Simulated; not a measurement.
# 1T-SnBr2 monolayer in a perpendicular field

What dipole does a perpendicular field induce in the 1T-SnBr2 monolayer, and does the gap follow? A positive field points along +c.

Main program and level: unnamed code; plane-wave DFT, PBE-D3(BJ), built-in PAW.

**1. Set-up**

The cell holds 3 atoms: 2 Br and 1 Sn. Its edges and angles: a = 3.534 Å, b = 3.534 Å, c = 37.027 Å, α = 90.0°, β = 90.0°, γ = 120.0°. Vacuum lies along c.

**2. Relaxing the slab**

The starting cell is a guess, so the in-plane lattice and the atoms are relaxed first, with the slab cut off from its images along the normal.

input.yaml reads:

```yaml
crystal:
  lattice:
    - [3.534353, 0.0, 0.0]
    - [-1.7671765, 3.0608394839, 0.0]
    - [0.0, 0.0, 37.026718713]
  atoms:
    - { symbol: Br, position: [0.6666666667, 0.3333333333, 0.4591279106] }
    - { symbol: Sn, position: [0.0, 0.0, 0.5] }
    - { symbol: Br, position: [0.3333333333, 0.6666666667, 0.5408720894] }
  periodic: [true, true, false]
kpoints:
  mp_grid: { grid: [12, 12, 1] }
hamiltonian:
  xc: pbe
  dispersion: d3bj
scf:
  occupations: { method: fermi_dirac, width: 0.05 }
  convergence: { dr2_threshold: 1.0e-09 }
relax:
  f_tol: 0.004
  max_steps: 90
  cell: {}
output:
  write_potential: true
  write_density: true
  volumetric_format: npy
```

Command:

```console
> dft run input.yaml --threads 2 --pin off --max-ram 3072MiB --backend cpu --events-out ev --progress --plain --runs-dir out
```

Numbers of over 12 decimals in the logs are rounded to 6 here.

Output:

```text
Warning: relax.cell: scf.convergence.dr2_threshold = 1e-9 eV is looser than the 1.76787349071e-10 eV advised for a relaxation that steers and ends on the stress (1e-10 eV for each atom of the cell: 3, times the square of relax.cell.stress_2d_tol = 0.05 N/m over 13.0 Å (the atoms' height at the walk's start and 5 Å past either face), 3.838e-2 GPa, over a crystal's default 0.05). What an SCF threshold leaves in a stress goes as its square root, and in the free energy as the threshold itself, and one threshold admits the most on a small cell: [figures from the program's tests cut] Set scf.convergence.dr2_threshold to 1.76787349071e-10 eV or tighter. [rest of the remark cut]
Engine: dft, aarch64-unknown-linux-gnu
Pseudopotentials: kind: paw
Pseudopotential: Br, paw, valence charge 7, recommended cutoff 420 eV (normal), Br.paw
Pseudopotential: Sn, paw, valence charge 14, recommended cutoff 420 eV (normal), Sn.paw
Functional definition: PBE
  parameter kappa = 0.804
  parameter beta = 0.066725
  exchange = pbe_x(kappa = kappa, mu = beta*pi^2/3)
  correlation = pbe_c(beta = beta)
Crystal: 3 atoms, lattice volume = 400.558 Å³
Basis set: ecut = 420 eV, 7749 PW (Γ), exchange–correlation on 48×48×500 points (8 copies of the dense FFT grid, shifted against one another)
Bands: 18, of which v1, the nominal top of the filled ones, is band 14 counted from 1 (13 counted from 0)
Symmetry: 12 space group operations
Space group: P-3m1 (ITA 164), of the structure as read, at distance tolerance 7.4e-5 Å
k-points: 19 of 144
Non-local potential: Br, projectors of the file, l = 0: 2, l = 1: 2, l = 2: 2
Non-local potential: Sn, projectors of the file, l = 0: 2, l = 1: 2, l = 2: 2, l = 3: 2
PAW form: soft (Blöchl's): semilocal exchange-correlation on the pseudo side does not see the compensation charge
PAW one-centre angular grid: Br, 110 points (default); XC on 64 Gauss nodes
PAW one-centre angular grid: Sn, 590 points (default); XC on 64 Gauss nodes
Initial density: superposition of atomic densities (neutral atoms: chi_scale 0, normalization atom), corrected by the library's trained network
Initial wavefunctions: pseudopotential atomic-orbital guess
Functional: x = pbe(κ = 0.804, μ = 0.219515), c = pbe(β = 0.066725)
SCF iter   1: F=—  HF=-11589.462739 eV  |F-HF|=—  |Δ(HF+E_count)|=         —  Δρ=1.92e-3  dr2=3.86e-2  ethr=1.77e-3  ⟨swp⟩=17.7  Hψ=3794  notcnv=0
preconditioner: auto → Resta (q_TF=auto, 1.751 Å⁻¹)  ε∞=1.6  [insulator: Δε(μ)=0.914 eV  Ē_g=8.898 eV  σ=0.050 eV  W_gap=1.00  n_scr=20 (ndim 8)  ℏωp=6.9 eV  f_vac=0.807  D(μ)=0.00/eV (n_scr^D=0)  ε∞_Penn≈1.6  vacuum switching on, ρ_ref=5.7e-3 e/Å³]
SCF iter   2: F=—  HF=-11589.454973 eV  |F-HF|=—  |Δ(HF+E_count)|=   7.77e-3  Δρ=1.08e-3  dr2=3.53e-3  ethr=1.38e-4  ⟨swp⟩=4.5  Hψ=1051  notcnv=0
SCF iter   3: F=—  HF=-11589.455219 eV  |F-HF|=—  |Δ(HF+E_count)|=   2.46e-4  Δρ=5.42e-4  dr2=9.05e-4  ethr=1.26e-5  ⟨swp⟩=3.6  Hψ=734  notcnv=0
SCF iter   4: F=—  HF=-11589.455463 eV  |F-HF|=—  |Δ(HF+E_count)|=   2.44e-4  Δρ=7.16e-5  dr2=4.44e-5  ethr=3.23e-6  ⟨swp⟩=3.3  Hψ=635  notcnv=0
SCF iter   5: F=—  HF=-11589.455475 eV  |F-HF|=—  |Δ(HF+E_count)|=   1.21e-5  Δρ=2.01e-5  dr2=1.28e-6  ethr=1.59e-7  ⟨swp⟩=3.3  Hψ=743  notcnv=0
SCF iter   6: F=—  HF=-11589.455465 eV  |F-HF|=—  |Δ(HF+E_count)|=   9.27e-6  Δρ=2.31e-6  dr2=3.01e-8  ethr=4.56e-9  ⟨swp⟩=3.4  Hψ=773  notcnv=0
SCF iter   7: F=-11589.455465 eV  HF=-11589.455465 eV  |F-HF|=3.27e-10  |Δ(HF+E_count)|=   1.24e-9  Δρ=5.95e-7  dr2=9.18e-10  ethr=3.57e-12  ⟨swp⟩=11.8  Hψ=3640  notcnv=0
SCF 1 converged in 7 iterations: F = -11589.455465 eV  dr2 = 9.18e-10
  greatest PAW one-centre occupation: 0.994 electrons in one spin orbital (limit 2), on the Sn atom at site 1 (counted from 0), in its partial waves of l = 2
relax step   1: F+E_penalty+E_count = -11589.45546539 eV  Δ(F+E_penalty+E_count) = +0.000e0 eV  max|allowed force component| = 5.592e0 eV/Å  Δτ_max = 0.0000 Å  P = +28.456 N/m  Ω = 400.558 Å³  fix = [c, alpha, beta]  reactions: c +0.000 N/m  (7 SCF iters, accepted)
Crystal: 3 atoms, lattice volume = 411.179 Å³
Basis set: ecut = 420 eV, 7917 PW (Γ), exchange–correlation on 48×48×500 points (8 copies of the dense FFT grid, shifted against one another)
Initial density: handed on by an earlier stage of this run
Initial wavefunctions: those handed on with the density
iter 1 solved again at ethr=4.47e-4 eV; its pass at ethr=3.10e-3 eV (dr2=1.25e-1 eV) is discarded
SCF iter   1: F=—  HF=-11591.569447 eV  |F-HF|=—  |Δ(HF+E_count)|=         —  Δρ=2.96e-3  dr2=1.23e-1  ethr=4.47e-4  ⟨swp⟩=2.1  Hψ=2958  notcnv=0
preconditioner: auto → Resta (q_TF=auto, 1.743 Å⁻¹)  ε∞=1.5  [insulator: Δε(μ)=1.831 eV  Ē_g=10.701 eV  σ=0.050 eV  W_gap=1.00  n_scr=20 (ndim 8)  ℏωp=7.7 eV  f_vac=0.796  D(μ)=0.00/eV (n_scr^D=0)  ε∞_Penn≈1.5  vacuum switching on, ρ_ref=8.3e-3 e/Å³]
SCF iter   2: F=—  HF=-11591.546684 eV  |F-HF|=—  |Δ(HF+E_count)|=   2.28e-2  Δρ=1.27e-3  dr2=2.25e-2  ethr=4.39e-4  ⟨swp⟩=3.7  Hψ=671  notcnv=0
SCF iter   3: F=—  HF=-11591.542325 eV  |F-HF|=—  |Δ(HF+E_count)|=   4.36e-3  Δρ=7.16e-4  dr2=1.35e-3  ethr=8.04e-5  ⟨swp⟩=2.6  Hψ=697  notcnv=0
SCF iter   4: F=—  HF=-11591.542815 eV  |F-HF|=—  |Δ(HF+E_count)|=   4.90e-4  Δρ=1.37e-4  dr2=8.33e-5  ethr=4.81e-6  ⟨swp⟩=2.9  Hψ=711  notcnv=0
SCF iter   5: F=—  HF=-11591.542808 eV  |F-HF|=—  |Δ(HF+E_count)|=   6.48e-6  Δρ=3.35e-5  dr2=4.06e-6  ethr=2.98e-7  ⟨swp⟩=3.1  Hψ=757  notcnv=0
SCF iter   6: F=—  HF=-11591.542813 eV  |F-HF|=—  |Δ(HF+E_count)|=   4.62e-6  Δρ=5.24e-6  dr2=1.53e-7  ethr=1.45e-8  ⟨swp⟩=3.3  Hψ=728  notcnv=0
SCF iter   7: F=—  HF=-11591.542799 eV  |F-HF|=—  |Δ(HF+E_count)|=   1.42e-5  Δρ=1.24e-6  dr2=4.80e-9  ethr=5.45e-10  ⟨swp⟩=3.3  Hψ=767  notcnv=0
SCF iter   8: F=-11591.542799 eV  HF=-11591.542799 eV  |F-HF|=2.91e-11  |Δ(HF+E_count)|=   5.01e-9  Δρ=2.60e-7  dr2=2.80e-10  ethr=3.57e-12  ⟨swp⟩=13.2  Hψ=3106  notcnv=0
SCF 2 converged in 8 iterations: F = -11591.542799 eV  dr2 = 2.80e-10
  greatest PAW one-centre occupation: 0.993 electrons in one spin orbital (limit 2), on the Sn atom at site 1 (counted from 0), in its partial waves of l = 2
relax step   2: F+E_penalty+E_count = -11591.54279869 eV  Δ(F+E_penalty+E_count) = -2.087e0 eV  max|allowed force component| = 3.138e0 eV/Å  Δτ_max = 0.1952 Å  P = +16.618 N/m  Ω = 411.179 Å³  energy of the carried Pulay correction = -6.922e-4 eV  fix = [c, alpha, beta]  reactions: c +0.000 N/m  (8 SCF iters, accepted)
Crystal: 3 atoms, lattice volume = 441.112 Å³
[...]
[... from here on, the SCF cycles and remarks between the steps are left out ...]
relax step   4: F+E_penalty+E_count = -11593.17816676 eV  Δ(F+E_penalty+E_count) = -3.425e-1 eV  max|allowed force component| = 2.080e-1 eV/Å  Δτ_max = 0.0075 Å  P = +3.358 N/m  Ω = 483.013 Å³  energy of the carried Pulay correction = -4.939e-3 eV  fix = [c, alpha, beta]  reactions: c +0.000 N/m  (8 SCF iters, accepted)
relax step   5: F+E_penalty+E_count = -11593.33322991 eV  Δ(F+E_penalty+E_count) = -1.551e-1 eV  max|allowed force component| = 3.731e-2 eV/Å  Δτ_max = 0.0479 Å  P = +1.176 N/m  Ω = 526.943 Å³  energy of the carried Pulay correction = -7.216e-3 eV  fix = [c, alpha, beta]  reactions: c +0.000 N/m  (8 SCF iters, accepted)
relax step   6: F+E_penalty+E_count = -11593.37109855 eV  Δ(F+E_penalty+E_count) = -3.787e-2 eV  max|allowed force component| = 9.881e-2 eV/Å  Δτ_max = 0.0622 Å  P = -0.157 N/m  Ω = 563.343 Å³  energy of the carried Pulay correction = -8.949e-3 eV  fix = [c, alpha, beta]  reactions: c -0.000 N/m  (8 SCF iters, accepted)
relax step   7: F+E_penalty+E_count = -11593.37268936 eV  Δ(F+E_penalty+E_count) = -1.591e-3 eV  max|allowed force component| = 5.987e-2 eV/Å  Δτ_max = 0.0134 Å  P = -0.123 N/m  Ω = 565.235 Å³  energy of the carried Pulay correction = -9.035e-3 eV  fix = [c, alpha, beta]  reactions: c -0.000 N/m  (7 SCF iters, accepted)
relax step   8: F+E_penalty+E_count = -11593.37354606 eV  Δ(F+E_penalty+E_count) = -8.567e-4 eV  max|allowed force component| = 3.402e-3 eV/Å  Δτ_max = 0.0145 Å  P = +0.004 N/m  Ω = 565.679 Å³  energy of the carried Pulay correction = -9.056e-3 eV  fix = [c, alpha, beta]  reactions: c +0.000 N/m  (6 SCF iters, accepted)
relax step   9: F+E_penalty+E_count = -11593.40845162 eV  Δ(F+E_penalty+E_count) = -3.491e-2 eV  max|allowed force component| = 5.536e-3 eV/Å  Δτ_max = 0.0000 Å  P = +0.518 N/m  Ω = 565.679 Å³  fix = [c, alpha, beta]  reactions: c +0.000 N/m  stress off target by 5.18e-1 N/m on what of the cell is left free  SCF on the basis re-selected at this cell (its energy is not comparable with the rows above)  (6 SCF iters)
relax step  10: F+E_penalty+E_count = -11593.41842320 eV  Δ(F+E_penalty+E_count) = -9.972e-3 eV  max|allowed force component| = 2.721e-3 eV/Å  Δτ_max = 0.0365 Å  P = +0.193 N/m  Ω = 582.499 Å³  energy of the carried Pulay correction = -3.194e-4 eV  fix = [c, alpha, beta]  reactions: c +0.000 N/m  (7 SCF iters, accepted)
relax step  11: F+E_penalty+E_count = -11593.42005241 eV  Δ(F+E_penalty+E_count) = -1.629e-3 eV  max|allowed force component| = 1.063e-3 eV/Å  Δτ_max = 0.0227 Å  P = +0.007 N/m  Ω = 592.960 Å³  energy of the carried Pulay correction = -5.222e-4 eV  fix = [c, alpha, beta]  reactions: c +0.000 N/m  (7 SCF iters, accepted)
iter 1 solved again at ethr=2.10e-6 eV; its pass at ethr=3.10e-3 eV (dr2=5.88e-4 eV) is discarded
SCF iter   1: F=—  HF=-11593.420672 eV  |F-HF|=—  |Δ(HF+E_count)|=         —  Δρ=1.44e-5  dr2=2.01e-7  ethr=2.10e-6  ⟨swp⟩=4.6  Hψ=4206  notcnv=0
eigensolver tolerance schedule: the retry pair's looser diagonalisation over-reported the residual by 2917.15 of it (diagonalisation noise at an unbounded share of the residual, at the tolerance the schedule requests for it); recorded, not acted on — ethr = c·dr2/N_el stays at c = 1.0e-1
preconditioner: auto → Resta (q_TF=auto, 1.640 Å⁻¹)  ε∞=1.5  [insulator: Δε(μ)=2.271 eV  Ē_g=9.480 eV  σ=0.050 eV  W_gap=1.00  n_scr=18 (ndim 8)  ℏωp=6.5 eV  f_vac=0.803  D(μ)=0.00/eV (n_scr^D=0)  ε∞_Penn≈1.5  vacuum switching on, ρ_ref=6.5e-3 e/Å³]
SCF iter   2: F=—  HF=-11593.420534 eV  |F-HF|=—  |Δ(HF+E_count)|=   1.38e-4  Δρ=6.72e-6  dr2=4.64e-8  ethr=7.20e-10  ⟨swp⟩=4.4  Hψ=1066  notcnv=0
SCF iter   3: F=—  HF=-11593.420534 eV  |F-HF|=—  |Δ(HF+E_count)|=   1.83e-7  Δρ=2.21e-6  dr2=4.89e-9  ethr=1.66e-10  ⟨swp⟩=2.7  Hψ=649  notcnv=0
SCF iter   4: F=—  HF=-11593.420534 eV  |F-HF|=—  |Δ(HF+E_count)|=   2.79e-8  Δρ=3.00e-7  dr2=1.59e-9  ethr=3.57e-12  ⟨swp⟩=16.3  Hψ=3005  notcnv=0
SCF iter   5: F=-11593.420534 eV  HF=-11593.420534 eV  |F-HF|=2.18e-11  |Δ(HF+E_count)|=  2.46e-10  Δρ=8.92e-8  dr2=1.79e-11  ethr=3.57e-12  ⟨swp⟩=9.0  Hψ=1951  notcnv=0
SCF 12 converged in 5 iterations: F = -11593.420534 eV  dr2 = 1.79e-11
relax step  12: F+E_penalty+E_count = -11593.42053388 eV  Δ(F+E_penalty+E_count) = -4.815e-4 eV  max|allowed force component| = 1.190e-3 eV/Å  Δτ_max = 0.0000 Å  P = +0.005 N/m  Ω = 592.960 Å³  fix = [c, alpha, beta]  reactions: c +0.000 N/m  stress off target by 5.17e-3 N/m on what of the cell is left free  SCF on the basis re-selected at this cell (its energy is not comparable with the rows above)  (5 SCF iters)
basis re-selected at this cell: Δ(F+E_penalty+E_count) = -4.815e-4 eV, ΔP = -0.002 N/m vs the last step (what re-selecting the basis moved, of the pressure what is left beyond the Pulay correction that the steps carried, after the strain that the cell walked since its last selection, with what the two solves' SCF thresholds leave and, on support functions, any second-order correction that the steps lacked; it is no m [...]
WARN: The output density's exchange-correlation potential varies sharply where the density is thin. Do not read a vacuum level from v_tot or v_xc, or from such a field of the output density. On a cell that repeats whose density bears no net charge and no dipole along the vacuum's axis use v_es (v_loc + v_h of the components); under efield.dipole_correction with no amplitude use v_es + v_field, which holds any externa [...]
SCF converged after 5 iterations
Free energy (F): -11593.420534 eV
Harris-Foulkes:  -11593.420534 eV  (|F-HF|=2.18e-11)
Internal energy: -11593.420534 eV  (E = F + TS)
E sigma→0 (E₀):  -11593.420534 eV
Fermi energy:    -5.254353 eV
--- Per-component energies (eV) ---
  E_band       = -476.534323
  E_kinetic    = 449.476574
  E_local      = -35873.375617  (includes V_loc(G=0)·N_el)
  E_nonlocal   = 107.183000
  E_hartree    = 17755.912623
  E_xc         = -911.468810
  E_vxc        = -302.307424  (∫ρ·V_xc dr)
  E_paw        = -8624.078958  (= ΣΔE_a)
  E_vpaw       = -369.336222  (= ΣTr[D̂ρ^β])
  E_aug_tail   = -0.000001  (compensation charges beyond the density's cutoff)
  E_ewald      = 15503.446811
  E_disp       = -0.516158  (pairwise vdW)
  E_smearing   = -0.000000  (= −TS)
  E_closure    = 0.000000  (closes the sum)
  Σ components = -11593.420534   (vs F -11593.420534, Δ=0.00e0)
--- Forces (eV/Å), atoms counted from 1 ---
  atom   1  Br     0.00000000    -0.00000000     0.00119039
  atom   2  Sn     0.00000000     0.00000000     0.00000000
  atom   3  Br     0.00000000     0.00000000    -0.00119039
  max |Σ_I F_I| component: 0.00e0 eV/Å
--- 2D stress c σ (N/m, compression-positive) ---
        0.005171      -0.000000      -0.000000
       -0.000000       0.005171       0.000000
       -0.000000       0.000000       0.000000
  P = ½ c Tr σ = 0.0052 N/m
--- Band table (eV; the first three rows and the last of 19) ---
  k-point 0: bands = [... 10 lower, -8.0314, -7.9001, -7.9001, -6.9167, -4.2067, -2.7163, -2.7163, -0.5311]
  k-point 1: bands = [... 10 lower, -8.1137, -8.0099, -7.8605, -6.7632, -3.9971, -2.8296, -2.6573, -0.4021]
  k-point 2: bands = [... 10 lower, -8.3140, -8.0736, -7.8437, -6.5659, -3.6110, -2.8904, -2.5122, -0.2256]
  k-point 18: bands = [... 10 lower, -9.2358, -8.0817, -8.0817, -6.4779, -2.5334, -2.5334, -1.8449, 1.2782]
--- Relaxed structure (10 steps of the walk, 10 accepted, 2 SCFs on fresh bases) ---
  F+E_penalty+E_count = -11593.42053388 eV   max|allowed force component| = 1.190e-3 eV/Å   (the final SCF, on the basis selected at the relaxed cell)
  cell:  # Å, volume = 592.9596 Å³
    - [4.300210, 0, 0]
    - [-2.150105, 3.724091, 0]
    - [0, 0, 37.026718713]
  atoms:
    - { symbol: Br, position: [0.666667, 0.333333, 0.454123] }
    - { symbol: Sn, position: [0, 0, 0.500000] }
    - { symbol: Br, position: [0.333333, 0.666667, 0.545877] }
```

Wall time 66 s (2 threads of Arm Neoverse V2, shared host); peak memory 0.73 GiB; 2.2 min of CPU time.

Relaxation path:

| step | energy less that of the first step (eV) | largest force component (eV/Å) | volume (Å³) |
| --- | --- | --- | --- |
| 1 | 0.0000 | 5.5915 | 400.56 |
| 2 | -2.0873 | 3.1384 | 411.18 |
| 3 | -3.3802 | 0.7768 | 441.11 |
| 4 | -3.7227 | 0.2080 | 483.01 |
| 5 | -3.8778 | 0.0373 | 526.94 |
| 6 | -3.9156 | 0.0988 | 563.34 |
| 7 | -3.9172 | 0.0599 | 565.24 |
| 8 | -3.9181 | 0.0034 | 565.68 |
| 9* | -3.9530 | 0.0055 | 565.68 |
| 10 | -3.9630 | 0.0027 | 582.50 |
| 11 | -3.9646 | 0.0011 | 592.96 |
| 12* | -3.9651 | 0.0012 | 592.96 |

Relaxation steps marked * repeat the geometry before them on a plane-wave basis chosen anew for their cell, so energy and pressure can jump there.

The run keeps the 12 symmetry operations that it works with, so distortions that break them were not tested.

```
cell as run  before  after   change
      a (Å)   3.534  4.300  +21.7 %
      b (Å)   3.534  4.300  +21.7 %
```

The atoms that moved most (Å, along periodic axes as changes of fractional coordinates times the final cell, across vacuum about the mean position):

| atom | dx | dy | dz | length |
| --- | --- | --- | --- | --- |
| Br1 | 0.000 | 0.000 | -0.185 | 0.185 |
| Br3 | 0.000 | 0.000 | 0.185 | 0.185 |

The relaxed structure:

```xyz
3
Lattice="4.3002 0.0000 0.0000 -2.1501 3.7241 0.0000 0.0000 0.0000 37.0267" Properties=species:S:1:pos:R:3
Br    2.1501    1.2414   16.8147
Sn    0.0000    0.0000   18.5134
Br    0.0000    2.4827   20.2120
```

This step gave:

| Property | Result |
| --- | --- |
| gap on the k-mesh | 2.271 eV |

The lattice constant a goes from 3.534 to 4.300 Å.

(Part 1 of 2 ends here.)

[Logs are printed without paths, hosts, clocks, repeated set-up lines and the standing remarks that a program may print on its own settings, such as how far it seeks lower states.]

[Hosts, paths, dates, database ids (printed as entryN), source tags and the programs' standing remarks are cut or masked in the printed files.]

[Maps of the electrostatic potential energy from the program leave out the sawtooth potential of an applied field or a dipole correction, so their vacuum need not be flat; planar profiles and work functions include it.]
